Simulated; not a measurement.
# Simulated STM of Co monolayer on Be(0001), started antiferromagnetic

Aim: Tersoff-Hamann images and vacuum spectra of Co monolayer on Be(0001), started antiferromagnetic.

Calculated with an electronic-structure code; plane-wave DFT, PBE, built-in PAW, in the first sound run; inputs show where later runs differ.

In doubt: warnings of the run leave room for a lower electronic state, so energies may not be the lowest and differences between runs may mislead.

### 1. The structure

The cell holds 10 atoms: 8 Be and 2 Co. Cell: a = 4.580 Å, b = 2.290 Å, c = 24.177 Å, α = 90.0°, β = 90.0°, γ = 60.0°. Vacuum lies along c.

Coordinates:

```cif
data_structure
_symmetry_space_group_name_H-M 'P 1'
_symmetry_Int_Tables_number 1
_cell_length_a 4.5800
_cell_length_b 2.2900
_cell_length_c 24.1769
_cell_angle_alpha 90.000
_cell_angle_beta 90.000
_cell_angle_gamma 60.000
_cell_volume 219.60
loop_
_atom_site_label
_atom_site_type_symbol
_atom_site_fract_x
_atom_site_fract_y
_atom_site_fract_z
_atom_site_occupancy
Be1 Be 0.00000 0.00000 0.35158 1
Be2 Be 0.50000 0.00000 0.35158 1
Be3 Be 0.33333 0.66667 0.42579 1
Be4 Be 0.83333 0.66667 0.42579 1
Be5 Be 0.00000 0.00000 0.50000 1
Be6 Be 0.50000 0.00000 0.50000 1
Be7 Be 0.33333 0.66667 0.57421 1
Be8 Be 0.83333 0.66667 0.57421 1
Co9 Co 0.00000 0.00000 0.64842 1
Co10 Co 0.50000 0.00000 0.64842 1
```

### 2. Relaxing the slab

The structure is relaxed first, because levels and dipoles at a surface follow the positions of the outer atoms.

The input, input.yaml:

```yaml
crystal:
  lattice:
    - [4.58, 0.0, 0.0]
    - [1.145, 1.9831981747, 0.0]
    - [0.0, 0.0, 24.17686]
  atoms:
    - { symbol: Be, position: [0.0, 0.0, 0.3515758457] }
    - { symbol: Be, position: [0.5, 0.0, 0.3515758457] }
    - { symbol: Be, position: [0.33333333, 0.66666667, 0.4257879228] }
    - { symbol: Be, position: [0.83333333, 0.66666667, 0.4257879228] }
    - { symbol: Be, position: [0.0, 0.0, 0.5] }
    - { symbol: Be, position: [0.5, 0.0, 0.5] }
    - { symbol: Be, position: [0.33333333, 0.66666667, 0.5742120772] }
    - { symbol: Be, position: [0.83333333, 0.66666667, 0.5742120772] }
    - { symbol: Co, position: [0.0, 0.0, 0.6484241543], spin: 3.0 }
    - { symbol: Co, position: [0.5, 0.0, 0.6484241543], spin: -3.0 }
magnetization:
  spin_polarized: true
kpoints:
  mp_grid: { grid: [7, 14, 1] }
hamiltonian:
  xc: pbe
scf:
  occupations: { method: fermi_dirac, width: 0.1 }
  convergence: { dr2_threshold: 1.0e-08 }
efield:
  axis: 3
  dipole_correction: true
  ramp_position: 0.97
  ramp_width: 0.06
relax:
  f_tol: 0.015
  max_steps: 90
  constraints: [{ sites: [0, 1, 2, 3] }]
output:
  write_potential: true
  write_density: true
  volumetric_format: npy
```

Run with:

```bash
$ dft run input.yaml --threads 4 --pin off --max-ram 6144MiB --backend cpu --events-out ev --progress --plain --runs-dir out
```

Numbers of over 12 decimals in the logs are rounded to 6 here.

The program printed:

```text
Engine: dft, x86_64-unknown-linux-gnu
Pseudopotentials: kind: paw
Pseudopotential: Be, paw, valence charge 2, recommended cutoff 420 eV (normal), Be.paw
Pseudopotential: Co, paw, valence charge 17, recommended cutoff 420 eV (normal), Co.paw
Functional definition: PBE
  parameter kappa = 0.804
  parameter beta = 0.066725
  exchange = pbe_x(kappa = kappa, mu = beta*pi^2/3)
  correlation = pbe_c(beta = beta)
Crystal: 10 atoms, lattice volume = 219.600 Å³
Basis set: ecut = 420 eV, 4315 PW (Γ), exchange–correlation on 64×32×324 points (8 copies of the dense FFT grid, shifted against one another)
Bands: 38, of which v1, the nominal top of the filled ones, is band 25 counted from 1 (24 counted from 0)
Symmetry: 2 space group operations
k-points: 32 of 98 (time reversal used)
Non-local potential: Be, projectors of the file, l = 0: 2, l = 1: 2, l = 2: 1
Non-local potential: Co, projectors of the file, l = 0: 3, l = 1: 2, l = 2: 3, l = 3: 1
PAW form: soft (Blöchl's): semilocal exchange-correlation on the pseudo side does not see the compensation charge
PAW one-centre angular grid: Be, 110 points (default); XC on 64 Gauss nodes
PAW one-centre angular grid: Co, 590 points (default); XC on 64 Gauss nodes
Initial density: superposition of atomic densities (neutral atoms: chi_scale 0, normalization atom)
Starting moments: Σ|m| = 6 μB on 2 of 10 sites
Initial wavefunctions: pseudopotential atomic-orbital guess
Functional: x = pbe(κ = 0.804, μ = 0.219515), c = pbe(β = 0.066725)
SCF iter   1: F=—  HF=-10991.800822 eV  |F-HF|=—  |Δ(HF+E_count)|=         —  Δρ=3.96e-2 (↑3.96e-2 ↓3.96e-2)  dr2=3.12e1  dr2_m=1.08e0  M=-0.000 μB ∫|m|=4.864 μB  β_m=0.30  ethr=3.10e-3  p=0.000 e·Å  D=3.64e-7 V/Å  ΔV_dip=-0.00 eV  dr2_dipole=5.21e0  V_vac-E_F(+/−)=8.42/8.42 eV  ⟨swp⟩=12.7  Hψ=19169  notcnv=0  defer=106
Mixer restart at iter 1: flushing history
efield: sawtooth ramp at fractional position 0.9700 (set: `efield.ramp_position`, or a place that a band, a saddle search or an elastic batch's reference lends), width 0.0600; the density the first Hamiltonian is built on has a dipole p = 0.000 e·Å; the dipole correction subtracts the counter field D = 3.64e-7 V/Å, which shifts the + side's vacuum level by -0.00 eV against the − side's; the planar-averaged density in the ramp window peaks in size at 1.3e-5 e/Å³
preconditioner: auto → LDOS  [metal: Δε(μ)=0.003 eV  Ē_g=8.133 eV  σ=0.100 eV  W_gap=0.01  n_scr=38 (ndim 8)  ℏωp=14.6 eV  f_vac=0.527  D(μ)=4.75/eV (n_scr^D=32)]
spin=Collinear: LDOS preconditioning applied to the charge; magnetization (m = ρ↑ − ρ↓) channel mixes plain (no charge-response kernel on spin).
SCF iter   2: F=—  HF=-10990.308502 eV  |F-HF|=—  |Δ(HF+E_count)|=    1.49e0  Δρ=3.05e-2 (↑3.05e-2 ↓3.05e-2)  dr2=1.21e1  dr2_m=1.18e0  M=0.000 μB ∫|m|=4.494 μB  β_m=0.61  ethr=3.10e-3  p=0.010 e·Å  D=8.53e-3 V/Å  ΔV_dip=-0.21 eV  dr2_dipole=2.28e0  V_vac-E_F(+/−)=7.00/7.20 eV  ⟨swp⟩=2.6  Hψ=4435  notcnv=0  defer=158
density mixer auto → msr1: a metal under ldos (density of states about μ 1.53 of a free-electron gas's, 38 screened modes)
SCF iter   3: F=—  HF=-10991.183248 eV  |F-HF|=—  |Δ(HF+E_count)|=   8.75e-1  Δρ=2.20e-2 (↑2.20e-2 ↓2.20e-2)  dr2=1.38e-1  dr2_m=9.40e-1  M=0.000 μB ∫|m|=3.377 μB  β_m=0.81  ethr=3.10e-3  p=0.007 e·Å  D=5.51e-3 V/Å  ΔV_dip=-0.13 eV  dr2_dipole=1.01e-2  V_vac-E_F(+/−)=5.07/5.20 eV  ⟨swp⟩=4.4  Hψ=4776  notcnv=0  defer=156
SCF iter   4: F=—  HF=-10992.147998 eV  |F-HF|=—  |Δ(HF+E_count)|=         —  Δρ=3.75e-2 (↑3.75e-2 ↓3.75e-2)  dr2=2.19e-1  dr2_m=2.80e0  M=0.000 μB ∫|m|=1.795 μB  β_m=1.00  ethr=2.75e-4  p=0.010 e·Å  D=8.33e-3 V/Å  ΔV_dip=-0.20 eV  dr2_dipole=5.09e-4  V_vac-E_F(+/−)=4.95/5.15 eV  ⟨swp⟩=3.0  Hψ=5685  notcnv=0  defer=195  κ⁻¹=5.1e-3(r=2)
SCF iter   5: F=—  HF=-10991.987650 eV  |F-HF|=—  |Δ(HF+E_count)|=   1.60e-1  Δρ=9.31e-3 (↑9.31e-3 ↓9.31e-3)  dr2=1.53e-1  dr2_m=1.62e-1  M=0.000 μB ∫|m|=1.232 μB  β_m=0.81  ethr=1.00e-4  p=0.008 e·Å  D=6.94e-3 V/Å  ΔV_dip=-0.17 eV  dr2_dipole=1.74e-2  V_vac-E_F(+/−)=5.07/5.24 eV  ⟨swp⟩=3.1  Hψ=5471  notcnv=0  defer=195
SCF iter   6: F=—  HF=-10992.004212 eV  |F-HF|=—  |Δ(HF+E_count)|=   1.66e-2  Δρ=5.02e-3 (↑5.02e-3 ↓5.02e-3)  dr2=1.34e-1  dr2_m=1.43e-2  M=0.000 μB ∫|m|=0.955 μB  β_m=0.77  ethr=1.00e-4  p=0.000 e·Å  D=8.20e-5 V/Å  ΔV_dip=-0.00 eV  dr2_dipole=6.28e-3  V_vac-E_F(+/−)=5.23/5.23 eV  ⟨swp⟩=2.4  Hψ=4847  notcnv=0  defer=187
SCF iter   7: F=—  HF=-10991.993462 eV  |F-HF|=—  |Δ(HF+E_count)|=   1.07e-2  Δρ=4.26e-3 (↑4.26e-3 ↓4.25e-3)  dr2=1.29e-1  dr2_m=5.49e-3  M=0.000 μB ∫|m|=0.740 μB  β_m=0.59  ethr=1.00e-4  p=0.018 e·Å  D=1.45e-2 V/Å  ΔV_dip=-0.35 eV  dr2_dipole=2.67e-2  V_vac-E_F(+/−)=4.89/5.24 eV  ⟨swp⟩=2.5  Hψ=4865  notcnv=0  defer=187
SCF iter   8: F=—  HF=-10991.972541 eV  |F-HF|=—  |Δ(HF+E_count)|=   2.09e-2  Δρ=1.12e-3 (↑1.12e-3 ↓1.12e-3)  dr2=2.52e-3  dr2_m=2.14e-3  M=0.000 μB ∫|m|=0.721 μB  β_m=0.80  ethr=1.00e-4  p=0.003 e·Å  D=2.09e-3 V/Å  ΔV_dip=-0.05 eV  dr2_dipole=1.09e-3  V_vac-E_F(+/−)=5.18/5.23 eV  ⟨swp⟩=3.2  Hψ=5240  notcnv=0  defer=187
SCF iter   9: F=—  HF=-10991.974683 eV  |F-HF|=—  |Δ(HF+E_count)|=   2.14e-3  Δρ=2.86e-4 (↑2.86e-4 ↓2.86e-4)  dr2=2.38e-3  dr2_m=5.28e-5  M=-0.000 μB ∫|m|=0.600 μB  β_m=0.74  ethr=5.04e-6  p=0.007 e·Å  D=5.93e-3 V/Å  ΔV_dip=-0.14 eV  dr2_dipole=5.40e-4  V_vac-E_F(+/−)=5.08/5.22 eV  ⟨swp⟩=3.7  Hψ=5640  notcnv=0  defer=187
SCF iter  10: F=—  HF=-10991.974532 eV  |F-HF|=—  |Δ(HF+E_count)|=   1.51e-4  Δρ=7.78e-5 (↑7.77e-5 ↓7.78e-5)  dr2=2.01e-4  dr2_m=5.16e-6  M=-0.000 μB ∫|m|=0.585 μB  β_m=0.79  ethr=4.75e-6  p=0.005 e·Å  D=4.12e-3 V/Å  ΔV_dip=-0.10 eV  dr2_dipole=7.33e-5  V_vac-E_F(+/−)=5.12/5.22 eV  ⟨swp⟩=1.8  Hψ=2995  notcnv=0  defer=187
SCF iter  11: F=—  HF=-10991.974552 eV  |F-HF|=—  |Δ(HF+E_count)|=   2.05e-5  Δρ=3.96e-5 (↑3.95e-5 ↓3.96e-5)  dr2=7.30e-6  dr2_m=1.46e-6  M=-0.000 μB ∫|m|=0.589 μB  β_m=0.79  ethr=4.02e-7  p=0.004 e·Å  D=3.68e-3 V/Å  ΔV_dip=-0.09 eV  dr2_dipole=4.27e-8  V_vac-E_F(+/−)=5.14/5.23 eV  ⟨swp⟩=2.4  Hψ=3543  notcnv=0  defer=187
SCF iter  12: F=—  HF=-10991.974552 eV  |F-HF|=—  |Δ(HF+E_count)|=   2.04e-9  Δρ=1.69e-5 (↑1.66e-5 ↓1.69e-5)  dr2=1.45e-6  dr2_m=3.55e-7  M=-0.000 μB ∫|m|=0.587 μB  β_m=0.90  ethr=1.46e-8  p=0.005 e·Å  D=3.73e-3 V/Å  ΔV_dip=-0.09 eV  dr2_dipole=2.80e-7  V_vac-E_F(+/−)=5.14/5.23 eV  ⟨swp⟩=3.0  Hψ=5030  notcnv=0  defer=187
[...]
SCF iter   5: F=—  HF=-10992.036027 eV  |F-HF|=—  |Δ(HF+E_count)|=   3.49e-5  Δρ=7.28e-5 (↑6.36e-5 ↓7.28e-5)  dr2=2.52e-5  dr2_m=1.01e-6  M=2.245 μB ∫|m|=2.600 μB  β_m=0.74  ethr=3.22e-8  p=0.005 e·Å  D=3.85e-3 V/Å  ΔV_dip=-0.09 eV  dr2_dipole=6.96e-8  V_vac-E_F(+/−)=5.14/5.23 eV  ⟨swp⟩=3.0  Hψ=5149  notcnv=0  defer=203
SCF iter   6: F=—  HF=-10992.036023 eV  |F-HF|=—  |Δ(HF+E_count)|=   4.17e-6  Δρ=5.96e-5 (↑5.96e-5 ↓1.67e-5)  dr2=2.01e-5  dr2_m=2.05e-6  M=2.243 μB ∫|m|=2.598 μB  β_m=0.61  ethr=3.22e-8  p=0.005 e·Å  D=3.88e-3 V/Å  ΔV_dip=-0.09 eV  dr2_dipole=7.98e-6  V_vac-E_F(+/−)=5.14/5.23 eV  ⟨swp⟩=2.1  Hψ=4065  notcnv=0  defer=203
SCF iter   7: F=—  HF=-10992.036021 eV  |F-HF|=—  |Δ(HF+E_count)|=   2.40e-6  Δρ=1.04e-5 (↑1.04e-5 ↓9.20e-6)  dr2=5.06e-7  dr2_m=1.68e-7  M=2.243 μB ∫|m|=2.598 μB  β_m=0.81  ethr=3.22e-8  p=0.005 e·Å  D=3.81e-3 V/Å  ΔV_dip=-0.09 eV  dr2_dipole=1.87e-7  V_vac-E_F(+/−)=5.14/5.23 eV  ⟨swp⟩=2.2  Hψ=3176  notcnv=0  defer=203
SCF iter   8: F=—  HF=-10992.036022 eV  |F-HF|=—  |Δ(HF+E_count)|=   8.11e-7  Δρ=6.24e-6 (↑6.24e-6 ↓4.59e-6)  dr2=1.52e-7  dr2_m=4.30e-8  M=2.243 μB ∫|m|=2.598 μB  β_m=0.75  ethr=1.01e-9  p=0.005 e·Å  D=3.82e-3 V/Å  ΔV_dip=-0.09 eV  dr2_dipole=2.98e-9  V_vac-E_F(+/−)=5.14/5.23 eV  ⟨swp⟩=2.9  Hψ=4698  notcnv=0  defer=203
SCF iter   9: F=—  HF=-10992.036022 eV  |F-HF|=—  |Δ(HF+E_count)|=   2.14e-9  Δρ=2.59e-6 (↑2.59e-6 ↓2.47e-6)  dr2=9.02e-8  dr2_m=9.18e-9  M=2.243 μB ∫|m|=2.598 μB  β_m=0.83  ethr=3.03e-10  p=0.005 e·Å  D=3.80e-3 V/Å  ΔV_dip=-0.09 eV  dr2_dipole=4.18e-8  V_vac-E_F(+/−)=5.14/5.23 eV  ⟨swp⟩=2.2  Hψ=3647  notcnv=0  defer=203
SCF iter  10: F=—  HF=-10992.036022 eV  |F-HF|=—  |Δ(HF+E_count)|=   2.34e-8  Δρ=1.29e-6 (↑1.29e-6 ↓8.39e-7)  dr2=8.51e-9  dr2_m=2.03e-9  M=2.243 μB ∫|m|=2.598 μB  β_m=0.71  ethr=1.80e-10  p=0.005 e·Å  D=3.81e-3 V/Å  ΔV_dip=-0.09 eV  dr2_dipole=3.04e-9  V_vac-E_F(+/−)=5.14/5.23 eV  ⟨swp⟩=2.3  Hψ=3150  notcnv=0  defer=203
SCF iter  11: F=-10992.036022 eV  HF=-10992.036022 eV  |F-HF|=3.95e-9  |Δ(HF+E_count)|=   1.20e-8  Δρ=8.26e-7 (↑3.05e-7 ↓8.26e-7)  dr2=9.89e-10  dr2_m=5.94e-10  M=2.243 μB ∫|m|=2.598 μB  ethr=1.70e-11  p=0.005 e·Å  D=3.81e-3 V/Å  ΔV_dip=-0.09 eV  dr2_dipole=1.09e-10  V_vac-E_F(+/−)=5.14/5.23 eV  ⟨swp⟩=7.3  Hψ=14889  notcnv=0
the starting moments were not kept: 1 of 2 ended reversed and 1 kept their direction, counting a site from 0.1 μB. The largest reversed, site 9 (counted from 0, in the order of the report's site_moments_mub), started with -3.0 μB and closes at +1.1e0 μB in its sphere. The starting moments cancel, and the net magnetisation is 2.3e0 μB in size, over 0.1 of its absolute magnetisation of 2.5e0 μB.
SCF 7 converged in 11 iterations: F = -10992.036022 eV  dr2 = 9.89e-10
relax step   7: F+E_penalty+E_count = -10992.03602160 eV  Δ(F+E_penalty+E_count) = -1.950e-3 eV  max|allowed force component| = 4.442e-3 eV/Å  Δτ_max = 0.0322 Å  (11 SCF iters, accepted)
NSCF: frozen V_eff on 32 k-points
the band table was solved once a step of the walk had ended and its energy, with any forces and stress, was formed, with the checks that follow a solve (15379 applications of the Hamiltonian). They found nothing against the state; the energy, forces and stress were not computed again (output.eigenvalues in the input reference)
solved again in the potential of the output density, not every published eigenvalue holds within its bar: in spin ↑, 13 eigenvalues moved, the lowest at band 36; the one that moved furthest (k=26, band 37), published at 9.182 eV, moved by -0.0037 eV, against a bar of 0.0032 eV; in spin ↓, 13 eigenvalues moved, the lowest at band 35; the one that moved furthest (k=26, band 37), published at 9.185 eV, moved by -0.0036  [...]
WARN: The output density's exchange-correlation potential varies sharply where the density is thin. Do not read a vacuum level from v_tot or v_xc, or from such a field of the output density. On a cell that repeats whose density bears no net charge and no dipole along the vacuum's axis use v_es (v_loc + v_h of the components); under efield.dipole_correction with no amplitude use v_es + v_field, which holds any externa [...]
SCF converged after 11 iterations
Magnetization: 2.2433 μB (26.1216 up, 23.8784 down)
Absolute magnetization: 2.6002 μB (∫|ρ↑−ρ↓|, with the PAW one-centre terms)
Spin contamination: 0.0954 ħ² per cell (⟨S²⟩ above its minimum at these occupations)
Per-site moments (μB) at R_I (Å): [(0.000162245, 0.919351), (0.000162603, 0.919351), (0.00140576, 0.919351), (0.00140558, 0.919351), (0.014922, 0.922463), (0.014922, 0.922466), (-0.00792176, 0.927370), (-0.00791988, 0.927354), (1.140099, 0.931280), (1.140089, 0.931273)]
Free energy (F): -10992.036022 eV
Harris-Foulkes:  -10992.036022 eV  (|F-HF|=3.95e-9)
Internal energy: -10991.886405 eV  (E = F + TS)
E sigma→0 (E₀):  -10991.961213 eV
Entropy (-TS):   -0.149616 eV (-14.962 meV/atom)
Fermi energy:    0.967441 eV
Dipole field:    D = 0.003823 V/Å  (p = 0.004640 e·Å, saw-weighted, corrected)
Work function:   Φ+ = 5.1402 eV   Φ− = 5.2325 eV
Levels:          The Fermi level and band energies are counted from a zero that moves with the ramp; work functions are not
--- Per-component energies (eV) ---
  E_band       = -1145.844279
  E_kinetic    = 1076.161933
  E_local      = -57555.220618  (includes V_loc(G=0)·N_el)
  E_nonlocal   = 945.731785
  E_hartree    = 27978.682025
  E_xc         = -474.432570
  E_vxc        = -574.422305  (∫ρ·V_xc dr)
  E_paw        = -3509.806547  (= ΣΔE_a)
  E_vpaw       = -995.039654  (= ΣTr[D̂ρ^β])
  E_aug_tail   = 0.000181  (compensation charges beyond the density's cutoff)
  E_efield     = 0.000009  (sawtooth field / dipole correction)
  E_vefield    = -0.421702  (∫n·V_field dr)
  E_ewald      = 20546.997396
  E_smearing   = -0.149616  (= −TS)
  E_closure    = -0.000000  (closes the sum)
  Σ components = -10992.036022   (vs F -10992.036022, Δ=0.00e0)
--- Forces (eV/Å), atoms counted from 1 ---
  atom   1  Be    -0.00048638     0.00028081    -0.09024045
  atom   2  Be    -0.00048874     0.00028217    -0.09023211
  atom   3  Be    -0.00410911     0.00237240     0.09247446
  atom   4  Be    -0.00412369     0.00238081     0.09245321
  atom   5  Be     0.00111838    -0.00064570    -0.00396578
  atom   6  Be     0.00113313    -0.00065421    -0.00402362
  atom   7  Be     0.00088111    -0.00050871     0.00419156
  atom   8  Be     0.00099745    -0.00057588     0.00444161
  atom   9  Co     0.00251236    -0.00145051    -0.00255852
  atom  10  Co     0.00256899    -0.00148321    -0.00255347
  max |Σ_I F_I| component: 1.31e-5 eV/Å
--- Band table (eV; the first three rows and the last of 64) ---
  k-point 0 ↑: bands = [... 21 lower, -1.0091, -0.3258, -0.3235, 0.2154, 0.2156, 0.2367, 1.2965, 2.0458, ... 9 higher]
  k-point 1 ↑: bands = [... 21 lower, -0.7349, -0.6526, -0.4349, 0.1692, 0.1885, 0.6206, 0.7374, 2.5432, ... 9 higher]
  k-point 2 ↑: bands = [... 21 lower, -0.9366, -0.7209, -0.5884, -0.0803, 0.1130, 0.7601, 1.3095, 3.0981, ... 9 higher]
  k-point 31 ↓: bands = [... 21 lower, -0.5364, 0.4664, 0.4664, 1.1191, 1.1191, 1.2812, 1.2812, 3.0975, ... 9 higher]
--- Relaxed structure (7 steps of the walk, 6 accepted, 0 SCFs on fresh bases) ---
  F+E_penalty+E_count = -10992.03602160 eV   max|allowed force component| = 4.442e-3 eV/Å
  atoms:
    - { symbol: Be, position: [0.0, 0.0, 0.351576] }
    - { symbol: Be, position: [0.5, 0, 0.351576] }
    - { symbol: Be, position: [0.33333333, 0.66666667, 0.425788] }
    - { symbol: Be, position: [0.83333333, 0.66666667, 0.425788] }
    - { symbol: Be, position: [-0.000651493, 0.000651493, 0.500426] }
    - { symbol: Be, position: [0.499347, 0.000652631, 0.500427] }
    - { symbol: Be, position: [0.332147, 0.667853, 0.575699] }
    - { symbol: Be, position: [0.832144, 0.667856, 0.575697] }
    - { symbol: Co, position: [-0.00191604, 0.00191604, 0.651433] }
    - { symbol: Co, position: [0.498084, 0.00191593, 0.651434] }
```

The job ended after 80 s (4 threads of AMD EPYC 9R14 (Zen 4), shared host; peak memory 0.89 GiB; 5.1 min of CPU time).

Step by step:

```
step  energy less that of the first step (eV)  largest force component (eV/Å)
   1                                   0.0000                          0.3556
   2                                  -0.0130                          0.2107
   3                                  -0.0375                          0.2886
   4                                  -0.0473                          0.2601
   5                                   0.0211                          0.7437
   6                                  -0.0595                          0.0405
   7                                  -0.0615                          0.0044
```

Relaxation step 5 was tried and not accepted.

Forces are held to the 2 operations that the run works with; a distortion that breaks them can't arise in this run.

The atoms that moved most (Å):

```csv
atom,dx,dy,dz,length
Co10,-0.007,0.004,0.073,0.073
Co9,-0.007,0.004,0.073,0.073
Be7,-0.004,0.002,0.036,0.036
Be8,-0.004,0.002,0.036,0.036
Be6,-0.002,0.001,0.010,0.011
Be5,-0.002,0.001,0.010,0.011
```

Numbers from this step:

| Item | Value |
| --- | --- |
| energy at zero smearing | -10991.9612 eV |
| total moment | 2.243 μB |
| work function, upper face | 5.140 eV |
| work function, lower face | 5.233 eV |
| dipole along the normal | 0.004640 e·Å |
| step between the vacuum levels | -0.09239 eV |

Site moment by atom:

| atom | site moment (μB) |
| --- | --- |
| Be1 | 0.00 |
| Be2 | 0.00 |
| Be3 | 0.00 |
| Be4 | 0.00 |
| Be5 | 0.01 |
| Be6 | 0.01 |
| Be7 | -0.01 |
| Be8 | -0.01 |
| Co9 | 1.14 |
| Co10 | 1.14 |

The relaxation took 7 steps and lowered the energy by 0.061 eV; the largest force on the free atoms ends at 0.0044 eV/Å.

The work function of the upper face is 5.14 eV.

(Part 1 of 4 ends here.)

[Logs are printed without paths, hosts, clocks, repeated set-up lines and the standing remarks that a program may print on its own settings, such as how far it seeks lower states.]

[Hosts, paths, dates, database ids (printed as entryN), source tags and the programs' standing remarks are cut or masked in the printed files.]
